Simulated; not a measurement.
# What went wrong? glassy 77ZrO2-23SiO2 (mol %) (90 atoms)

Program: an electronic-structure code. The cell: 23 Zr, 7 Si and 60 O.

The input, input.yaml:

```yaml
crystal:
  lattice:
    - [10.55091, 0.0, 0.0]
    - [0.0, 10.55091, 0.0]
    - [0.0, 0.0, 10.55091]
  atoms:
    - { symbol: Zr, position: [0.13118, 0.66354, 0.18394] }
    - { symbol: Zr, position: [0.97556, 0.19603, 0.31899] }
    - { symbol: Zr, position: [0.23315, 0.5175, 0.50047] }
    - { symbol: Zr, position: [0.42636, 0.65947, 0.276] }
    - { symbol: Zr, position: [0.08428, 0.99393, 0.11319] }
    - { symbol: Zr, position: [0.62882, 0.6012, 0.51697] }
    - { symbol: Zr, position: [0.38522, 0.61207, 0.75024] }
    - { symbol: Zr, position: [0.94314, 0.35496, 0.62231] }
    - { symbol: Zr, position: [0.92016, 0.70524, 0.61835] }
    - { symbol: Zr, position: [0.926, 0.75113, 0.96933] }
    - { symbol: Zr, position: [0.65593, 0.82485, 0.7471] }
    - { symbol: Zr, position: [0.35701, 0.41466, 0.05486] }
    - { symbol: Zr, position: [0.38985, 0.84276, 0.99173] }
    - { symbol: Zr, position: [0.43137, 0.93201, 0.50764] }
    - { symbol: Zr, position: [0.78988, 0.04459, 0.54339] }
    - { symbol: Zr, position: [0.17408, 0.84174, 0.71388] }
    - { symbol: Zr, position: [0.80497, 0.60629, 0.27901] }
    - { symbol: Zr, position: [0.46668, 0.09961, 0.75035] }
    [... 66 atom lines left out ...]
    - { symbol: O, position: [0.27717, 0.75054, 0.85622] }
    - { symbol: O, position: [0.92301, 0.34898, 0.90403] }
    - { symbol: O, position: [0.23523, 0.95482, 0.46537] }
    - { symbol: O, position: [0.54107, 0.50295, 0.67781] }
    - { symbol: O, position: [0.35177, 0.9384, 0.69198] }
    - { symbol: O, position: [0.08929, 0.00159, 0.78938] }
kpoints:
  mp_grid: { grid: [1, 1, 1] }
hamiltonian:
  xc: pbe
scf:
  occupations: { method: tetrahedron }
  eigensolver: { kind: { support_functions: { accuracy: low } } }
  max_iter: 100
output:
  forces: true
```

Started as:

```sh
$ dft run input.yaml --threads 4 --pin off --max-ram 8192MiB --backend cpu --events-out ev --progress --plain --runs-dir out
```

Log:

```text
Error: scf.eigensolver.kind.support_functions with scf.occupations.method: tetrahedron|tetrahedron_uncorrected — tetrahedra are not implemented on support functions; set another scf.occupations.method, or use scf.eigensolver.kind: auto
```

The job ended after 0.03 s (4 threads of Intel Xeon Platinum 8488C (Sapphire Rapids), shared host; peak memory 0.042 GiB).

Q: Name the fault and the fix.

Tetrahedra on support functions: support_functions.accuracy = "low" and scf.occupations.method = "tetrahedron".

The fix is to go back to the occupations of the reference.

The program refused it before any cycle.

[Logs are printed without paths, hosts, clocks, repeated set-up lines and the standing remarks that a program may print on its own settings, such as how far it seeks lower states.]

[Hosts, paths, dates, database ids (printed as entryN), source tags and the programs' standing remarks are cut or masked in the printed files.]
